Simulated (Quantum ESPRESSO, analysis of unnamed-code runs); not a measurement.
Computed results, one entry a study.

## BN (F-43m):Be_B (−1), modes by finite differences (Quantum ESPRESSO)

The cell holds 54 atoms: 26 B, 27 N and 1 Be. Its edges and angles: a = 7.688 Å, b = 7.688 Å, c = 7.688 Å, α = 60.0°, β = 60.0°, γ = 60.0°. It derives from BN. Nearest the centre at fractional (0.333, 0.667, 0.667): Be35 at 0.01 Å, N36 at 1.65 Å, N18 at 1.65 Å, N34 at 1.66 Å, N30 at 1.66 Å, B23 at 2.55 Å, B5 at 2.55 Å, B31 at 2.55 Å. The cell carries charge −1.

* method: Quantum ESPRESSO plane-wave DFT, PBE, GBRV 1.5 PBE potentials; relaxation of all atoms of a defect supercell at fixed charge in a uniform background (and 2 further levels or steps)
* program: Quantum ESPRESSO 7.5 and analysis of the unnamed code runs 0.2.0
* settings of one run: cutoff 612.256 eV, 117 bands, valence Be: 4.0, N: 5.0, B: 3.0 e, potential kinds Be: us, N: us, B: us
* cost: 31 runs, 4.1 min in all on 4 MPI ranks of Arm Neoverse V2, shared host (the runs of this entry)
* notes: The cell carries charge −1 in a uniform background. Limits: harmonic modes at zero temperature, one cell at the zone centre, and PBE’s own bond lengths, which move frequencies by a few per cent; hydrogen in a bridge or a short hydrogen bond is strongly anharmonic, and modes on the outer displaced atoms depend on the cut.
* atoms displaced: 5
* highest modes: 964 (3 modes), 884 (3 modes), 878 (2 modes), 876 cm⁻¹
* highest mode lies on: Be35, share 0.59

The highest mode lies at 964 cm⁻¹, with a share of 0.59 on Be35. In the relaxed cell the nearest neighbours of Be35 are N34 at 1.66 Å, N30 at 1.66 Å and N36 at 1.66 Å.

[Hosts, paths, dates, database ids (printed as entryN), source tags and the programs' standing remarks are cut or masked in the printed files.]
